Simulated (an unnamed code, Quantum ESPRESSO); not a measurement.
# Conductance against width: MgO(001) barriers between Pt(100) leads, part 2 of 4

Wanted: T at the Fermi level along a series, and its decay constant, for MgO(001) barriers between Pt(100) leads.

Quantum ESPRESSO 7.5; plane-wave DFT, PBE, GBRV ultrasoft pseudopotentials; cross-check by the unnamed code with PAW datasets.

So far. Step 2 (Ground state, 1 layer): The run needed 25 iterations to bring the estimated error under 1e-07 Ry; the largest force on any atom, held or free, is 1.28 eV/Å.

## (3) Transmission with pwcond.x, 1 layer

Level of this step: transmission by pwcond, lead and junction from one cell; plane-wave DFT, PBE, GBRV ultrasoft pseudopotentials (Quantum ESPRESSO).

prefixt takes both regions from one run: the lead from 0 to bdl, the scattering region from bdl to bds (units of alat). ikind = 1 puts the same lead on both sides. The program's T_tot counts both spins in a run without spin; the tables below give T per spin.

The input, j0.cond.in:

```
&inputcond
  outdir = './out'
  prefixt = 'j0.scf'
  tran_file = 'j0.cond.dat'
  bdl = 2.8284271247
  bds = 12.8810988452
  ikind = 1
  ewind = 4.0
  epsproj = 1e-05
  nz1 = 7
  energy0 = 0.4
  denergy = -0.4
/
15
  0.00000000 0.00000000 0.01562500
  0.00000000 0.12500000 0.06250000
  0.00000000 0.25000000 0.06250000
  0.00000000 0.37500000 0.06250000
  0.00000000 0.50000000 0.03125000
  0.12500000 0.12500000 0.06250000
  0.12500000 0.25000000 0.12500000
  0.12500000 0.37500000 0.12500000
  0.12500000 0.50000000 0.06250000
  0.25000000 0.25000000 0.06250000
  0.25000000 0.37500000 0.12500000
  0.25000000 0.50000000 0.06250000
  0.37500000 0.37500000 0.06250000
  0.37500000 0.50000000 0.06250000
  0.50000000 0.50000000 0.01562500
3
```

Launch:

```
OMP_NUM_THREADS=1 mpirun -n 4 pwcond.x -in j0.cond.in > j0.cond.out
```

Log:

```text
[banner, memory and clock lines left out]
Program PWCOND v.7.5 starts

          URL

     ./out/j0.scf.save/

     IMPORTANT: XC functional enforced from input :
     Exchange-correlation= PBE
                           (   1   4   3   4   0   0   0)
     Any further DFT definition will be discarded
     Please, verify this is what you really want

     negative rho (up, down):  3.076E+00 0.000E+00
     Reading collected, re-writing distributed wavefunctions

===== INPUT FILE containing all the regions =====

     GEOMETRY:

     lattice parameter (alat)  =       5.3049  a.u.
     the volume                =    1922.9856 (a.u.)^3
     the cross section         =      28.1416 (a.u.)^2
     l of the unit cell        =      12.8811 (alat)
     number of atoms/cell      =           19
     number of atomic types    =            3

     crystal axes: (cart. coord. in units of alat)
               a(1) = (  1.0000  0.0000  0.0000 )
               a(2) = (  0.0000  1.0000  0.0000 )
               a(3) = (  0.0000  0.0000 12.8811 )

   Cartesian axes

     site n.     atom                  positions (alat units)
          1        Pt     tau(  1)=(  0.0000  0.0000 12.8811  )
          2        Pt     tau(  2)=(  0.5000  0.5000  0.7071  )
          3        Pt     tau(  3)=(  0.0000  0.0000  1.4142  )
          4        Pt     tau(  4)=(  0.5000  0.5000  2.1213  )
          5        Pt     tau(  5)=(  0.0000  0.0000  2.8284  )
          6        Pt     tau(  6)=(  0.5000  0.5000  3.5355  )
          7        Pt     tau(  7)=(  0.0000  0.0000  4.2426  )
          8        Pt     tau(  8)=(  0.5000  0.5000  4.9497  )
          9        O      tau(  9)=(  0.5000  0.5000  5.7334  )
         10        Mg     tau( 10)=(  0.0000  0.0000  5.7334  )
         11        Pt     tau( 11)=(  0.5000  0.5000  6.5171  )
         12        Pt     tau( 12)=(  0.0000  0.0000  7.2242  )
         13        Pt     tau( 13)=(  0.5000  0.5000  7.9314  )
         14        Pt     tau( 14)=(  0.0000  0.0000  8.6385  )
         15        Pt     tau( 15)=(  0.5000  0.5000  9.3456  )
         16        Pt     tau( 16)=(  0.0000  0.0000 10.0527  )
         17        Pt     tau( 17)=(  0.5000  0.5000 10.7598  )
         18        Pt     tau( 18)=(  0.0000  0.0000 11.4669  )
         19        Pt     tau( 19)=(  0.5000  0.5000 12.1740  )

     nr1s                      =           24
     nr2s                      =           24
     nr3s                      =          288
     nr1sx                     =           24
     nr2sx                     =           24
     nr3sx                     =          288
     nr1                       =           24
     nr2                       =           24
     nr3                       =          320
     nr1x                      =           24
     nr2x                      =           24
     nr3x                      =          320

 _______________________________
  Radii of nonlocal spheres:

     type       ibeta     ang. mom.          radius (alat units)
       Pt         1         0                    0.4683
       Pt         2         0                    0.4683
       Pt         3         1                    0.4683
       Pt         4         1                    0.4683
       Pt         5         2                    0.4683
       Pt         6         2                    0.4683
       O          1         0                    0.2362
       O          2         0                    0.2362
       O          3         1                    0.2362
       O          4         1                    0.2362
       O          5         2                    0.2362
       Mg         1         0                    0.2855
       Mg         2         0                    0.2855
       Mg         3         0                    0.2855
       Mg         4         1                    0.2855
       Mg         5         1                    0.2855
       Mg         6         2                    0.2855
       Mg         7         2                    0.2855
----- General information -----

--- T calc. with identical leads (ikind=1) ---

     nrx                       =           24
     nry                       =           24
     nz1                       =            7

     energy0               =         4.0E-01
     denergy               =        -4.0E-01
     nenergy               =          3
     ecut2d                =         4.0E+01
     ewind                 =         4.0E+00
     epsproj               =         1.0E-05

     number of k_|| points=   15
                       cryst. coord.
        k(    1) = (   0.0000000   0.0000000), wk =   0.0156250
        k(    2) = (   0.0000000   0.1250000), wk =   0.0625000
        k(    3) = (   0.0000000   0.2500000), wk =   0.0625000
        k(    4) = (   0.0000000   0.3750000), wk =   0.0625000
        k(    5) = (   0.0000000   0.5000000), wk =   0.0312500
        k(    6) = (   0.1250000   0.1250000), wk =   0.0625000
        k(    7) = (   0.1250000   0.2500000), wk =   0.1250000
        k(    8) = (   0.1250000   0.3750000), wk =   0.1250000
        k(    9) = (   0.1250000   0.5000000), wk =   0.0625000
        k(   10) = (   0.2500000   0.2500000), wk =   0.0625000
        k(   11) = (   0.2500000   0.3750000), wk =   0.1250000
        k(   12) = (   0.2500000   0.5000000), wk =   0.0625000
        k(   13) = (   0.3750000   0.3750000), wk =   0.0625000
        k(   14) = (   0.3750000   0.5000000), wk =   0.0625000
        k(   15) = (   0.5000000   0.5000000), wk =   0.0156250
----- Information about left/right lead -----

     nocros                   =           18
     noins                    =           54
     norb                     =           90
     norbf                    =          284
     nrz                      =           63

      iorb      type   ibeta   ang. mom.   m       position (alat)
        1        1       1        0        1   taunew(   1)=(  0.0000  0.0000  0.0000)
        2        1       2        0        1   taunew(   2)=(  0.0000  0.0000  0.0000)
        3        1       3        1        1   taunew(   3)=(  0.0000  0.0000  0.0000)
        4        1       3        1        2   taunew(   4)=(  0.0000  0.0000  0.0000)
        5        1       3        1        3   taunew(   5)=(  0.0000  0.0000  0.0000)
        6        1       4        1        1   taunew(   6)=(  0.0000  0.0000  0.0000)
        7        1       4        1        2   taunew(   7)=(  0.0000  0.0000  0.0000)
        8        1       4        1        3   taunew(   8)=(  0.0000  0.0000  0.0000)
        9        1       5        2        1   taunew(   9)=(  0.0000  0.0000  0.0000)
[...]
-0.3175566  -0.0000027   0.4000000
 Left moving states:
   k1(2pi/a)   k2(2pi/a)   E-Ef (eV)
   0.1164839  -0.0000012   0.4000000
   0.1164839  -0.0000012   0.4000000
   0.3175566  -0.0000027   0.4000000

 to transmit
 Band j to band i transmissions and reflections:
    j         i     |T_ij|^2    |R_ij|^2

    1 -->     1     0.03335     0.96632
    1 -->     2     0.00000     0.00034
    1 -->     3     0.00000     0.00000
   Total T_j, R_j =    0.03335  0.96665

    2 -->     1     0.00000     0.00034
    2 -->     2     0.03335     0.96632
    2 -->     3     0.00000     0.00000
   Total T_j, R_j =    0.03335  0.96665

    3 -->     1     0.00000     0.00000
    3 -->     2     0.00000     0.00000
    3 -->     3     0.99209     0.00791
   Total T_j, R_j =    0.99209  0.00791

E-Ef(ev), T(x2 spins) =    0.4000000   2.1175848
---  E-Ef =    0.0000000  k =    0.0000000   0.0000000
---  ie =          2  ik =          1
 Nchannels of the left tip =            4
 Right moving states:
   k1(2pi/a)   k2(2pi/a)   E-Ef (eV)
  -0.1079668  -0.0000024   0.0000000
  -0.3421135  -0.0000012   0.0000000
  -0.3421135  -0.0000012   0.0000000
  -0.3724880  -0.0000027   0.0000000
 Left moving states:
   k1(2pi/a)   k2(2pi/a)   E-Ef (eV)
   0.1079668  -0.0000024   0.0000000
   0.3421143  -0.0000012   0.0000000
   0.3421143  -0.0000012   0.0000000
   0.3724880  -0.0000027   0.0000000

 to transmit
 Band j to band i transmissions and reflections:
    j         i     |T_ij|^2    |R_ij|^2

    1 -->     1     0.00046     0.99954
    1 -->     2     0.00000     0.00000
    1 -->     3     0.00000     0.00000
    1 -->     4     0.00000     0.00000
   Total T_j, R_j =    0.00046  0.99954

    2 -->     1     0.00000     0.00000
    2 -->     2     0.16349     0.83650
    2 -->     3     0.00000     0.00001
    2 -->     4     0.00000     0.00000
   Total T_j, R_j =    0.16349  0.83651

    3 -->     1     0.00000     0.00000
    3 -->     2     0.00000     0.00001
    3 -->     3     0.16349     0.83650
    3 -->     4     0.00000     0.00000
   Total T_j, R_j =    0.16349  0.83651

    4 -->     1     0.00000     0.00000
    4 -->     2     0.00000     0.00000
    4 -->     3     0.00000     0.00000
    4 -->     4     0.97710     0.02290
   Total T_j, R_j =    0.97710  0.02290

E-Ef(ev), T(x2 spins) =    0.0000000   2.6090939
---  E-Ef =   -0.4000000  k =    0.0000000   0.0000000
---  ie =          3  ik =          1
 Nchannels of the left tip =            4
 Right moving states:
   k1(2pi/a)   k2(2pi/a)   E-Ef (eV)
   0.3411084  -0.0000023  -0.4000000
  -0.4271179  -0.0000028  -0.4000000
  -0.4882522  -0.0000011  -0.4000000
  -0.4882522  -0.0000011  -0.4000000
 Left moving states:
   k1(2pi/a)   k2(2pi/a)   E-Ef (eV)
  -0.3411084  -0.0000023  -0.4000000
   0.4271179  -0.0000028  -0.4000000
   0.4882529  -0.0000011  -0.4000000
   0.4882529  -0.0000011  -0.4000000

 to transmit
 Band j to band i transmissions and reflections:
    j         i     |T_ij|^2    |R_ij|^2

    1 -->     1     0.00003     0.99997
    1 -->     2     0.00000     0.00000
    1 -->     3     0.00000     0.00000
    1 -->     4     0.00000     0.00000
   Total T_j, R_j =    0.00003  0.99997

    2 -->     1     0.00000     0.00000
    2 -->     2     0.96714     0.03286
    2 -->     3     0.00000     0.00000
    2 -->     4     0.00000     0.00000
   Total T_j, R_j =    0.96714  0.03286

    3 -->     1     0.00000     0.00000
    3 -->     2     0.00000     0.00000
    3 -->     3     0.15534     0.00237
    3 -->     4     0.00000     0.84229
   Total T_j, R_j =    0.15534  0.84466

    4 -->     1     0.00000     0.00000
    4 -->     2     0.00000     0.00000
    4 -->     3     0.00000     0.84229
    4 -->     4     0.15534     0.00237
   Total T_j, R_j =    0.15534  0.84466

E-Ef(ev), T(x2 spins) =   -0.4000000   2.5557033
 ngper, shell number =           91          45
 ngper, n2d =           91          70
[... further energies and points left out ...]
---  E-Ef =    0.4000000  k =    0.5000000   0.5000000
---  ie =          1  ik =         15
 Nchannels of the left tip =            2
 Right moving states:
   k1(2pi/a)   k2(2pi/a)   E-Ef (eV)
  -0.0443009  -0.0000012   0.4000000
  -0.0443009  -0.0000012   0.4000000
 Left moving states:
   k1(2pi/a)   k2(2pi/a)   E-Ef (eV)
   0.0443009  -0.0000012   0.4000000
   0.0443009  -0.0000012   0.4000000

 to transmit
 Band j to band i transmissions and reflections:
    j         i     |T_ij|^2    |R_ij|^2

    1 -->     1     0.02838     0.96890
    1 -->     2     0.00000     0.00272
   Total T_j, R_j =    0.02838  0.97162

    2 -->     1     0.00000     0.00272
    2 -->     2     0.02838     0.96890
   Total T_j, R_j =    0.02838  0.97162

E-Ef(ev), T(x2 spins) =    0.4000000   0.1135172
---  E-Ef =    0.0000000  k =    0.5000000   0.5000000
---  ie =          2  ik =         15
 Nchannels of the left tip =            4
 Right moving states:
   k1(2pi/a)   k2(2pi/a)   E-Ef (eV)
  -0.0232803  -0.0000019   0.0000000
  -0.0419469  -0.0000010   0.0000000
  -0.1420758  -0.0000012   0.0000000
  -0.1420758  -0.0000012   0.0000000
 Left moving states:
   k1(2pi/a)   k2(2pi/a)   E-Ef (eV)
   0.0232803  -0.0000019   0.0000000
   0.0419469  -0.0000010   0.0000000
   0.1420758  -0.0000012   0.0000000
   0.1420758  -0.0000012   0.0000000

 to transmit
 Band j to band i transmissions and reflections:
    j         i     |T_ij|^2    |R_ij|^2

    1 -->     1     0.00003     0.99997
    1 -->     2     0.00000     0.00000
    1 -->     3     0.00000     0.00000
    1 -->     4     0.00000     0.00000
   Total T_j, R_j =    0.00003  0.99997

    2 -->     1     0.00000     0.00000
    2 -->     2     0.04304     0.95696
    2 -->     3     0.00000     0.00000
    2 -->     4     0.00000     0.00000
   Total T_j, R_j =    0.04304  0.95696

    3 -->     1     0.00000     0.00000
    3 -->     2     0.00000     0.00000
    3 -->     3     0.13603     0.15481
    3 -->     4     0.00000     0.70915
   Total T_j, R_j =    0.13603  0.86397

    4 -->     1     0.00000     0.00000
    4 -->     2     0.00000     0.00000
    4 -->     3     0.00000     0.70915
    4 -->     4     0.13603     0.15481
   Total T_j, R_j =    0.13603  0.86397

E-Ef(ev), T(x2 spins) =    0.0000000   0.6302902
---  E-Ef =   -0.4000000  k =    0.5000000   0.5000000
---  ie =          3  ik =         15
 Nchannels of the left tip =            4
 Right moving states:
   k1(2pi/a)   k2(2pi/a)   E-Ef (eV)
  -0.2165842  -0.0000011  -0.4000000
  -0.2165842  -0.0000011  -0.4000000
  -0.3449121  -0.0000022  -0.4000000
  -0.3468492  -0.0000010  -0.4000000
 Left moving states:
   k1(2pi/a)   k2(2pi/a)   E-Ef (eV)
   0.2165842  -0.0000011  -0.4000000
   0.2165842  -0.0000011  -0.4000000
   0.3449121  -0.0000022  -0.4000000
   0.3468492  -0.0000010  -0.4000000

 to transmit
 Band j to band i transmissions and reflections:
    j         i     |T_ij|^2    |R_ij|^2

    1 -->     1     0.18665     0.01027
    1 -->     2     0.00000     0.80307
    1 -->     3     0.00000     0.00000
    1 -->     4     0.00000     0.00000
   Total T_j, R_j =    0.18665  0.81335

    2 -->     1     0.00000     0.80307
    2 -->     2     0.18665     0.01027
    2 -->     3     0.00000     0.00000
    2 -->     4     0.00000     0.00000
   Total T_j, R_j =    0.18665  0.81335

    3 -->     1     0.00000     0.00000
    3 -->     2     0.00000     0.00000
    3 -->     3     0.00276     0.99724
    3 -->     4     0.00000     0.00000
   Total T_j, R_j =    0.00276  0.99724

    4 -->     1     0.00000     0.00000
    4 -->     2     0.00000     0.00000
    4 -->     3     0.00000     0.00000
    4 -->     4     0.99139     0.00861
   Total T_j, R_j =    0.99139  0.00861

E-Ef(ev), T(x2 spins) =   -0.4000000   2.7349091
   T_tot     0.40000      0.11708E+01
   T_tot     0.00000      0.19193E+01
   T_tot    -0.40000      0.18889E+01

Note: The following floating-point exceptions are signalling: IEEE_UNDERFLOW_FLAG
Note: The following floating-point exceptions are signalling: IEEE_UNDERFLOW_FLAG
Note: The following floating-point exceptions are signalling: IEEE_UNDERFLOW_FLAG
Note: The following floating-point exceptions are signalling: IEEE_UNDERFLOW_FLAG
```

This step gave:

```
lead channels at the Fermi level, one spin : 2.375
transmission at the Fermi level, one spin  : 0.9597
conductance                                : 0.9597 G₀
```

Per spin; mean over the k mesh across the current. Open channels, zone mean against energy, zero at the Fermi level:

```csv
energy (eV),"open channels, zone mean"
-0.400,2.75
0.000,2.38
0.400,1.08
```

Per spin; mean over the k mesh across the current. Transmission, zone mean against energy, zero at the Fermi level:

```csv
energy (eV),"transmission, zone mean"
-0.400,0.944
0.000,0.960
0.400,0.585
```

At 0.000 eV; k in fractions of b1, b2. Transmission by k point:

```csv
k1,k2,weight,t,channels
0,0,0.01562,1.305,4
0,0.125,0.0625,1.255,2
0,0.25,0.0625,1.284,3
0,0.375,0.0625,1.166,4
0,0.5,0.03125,0.1199,2
0.125,0.125,0.0625,1.144,2
0.125,0.25,0.125,1.155,2
0.125,0.375,0.125,0.7853,2
0.125,0.5,0.0625,0.7901,4
0.25,0.25,0.0625,0.9729,2
0.25,0.375,0.125,1.162,2
0.25,0.5,0.0625,1.035,4
0.375,0.375,0.0625,1.038,2
0.375,0.5,0.0625,0,0
0.5,0.5,0.01562,0.3151,4
```

The run is unpolarised; a magnetic state was not tried, may lie lower and would change T.

(Continued in part 3 of 4.)

[Logs are printed without paths, hosts, clocks, repeated set-up lines and the standing remarks that a program may print on its own settings, such as how far it seeks lower states.]

[Hosts, paths, dates, database ids (printed as entryN), source tags and the programs' standing remarks are cut or masked in the printed files.]

[Maps of the electrostatic potential energy from the unnamed code leave out the sawtooth potential of an applied field or a dipole correction, so their vacuum need not be flat; planar profiles and work functions include it.]
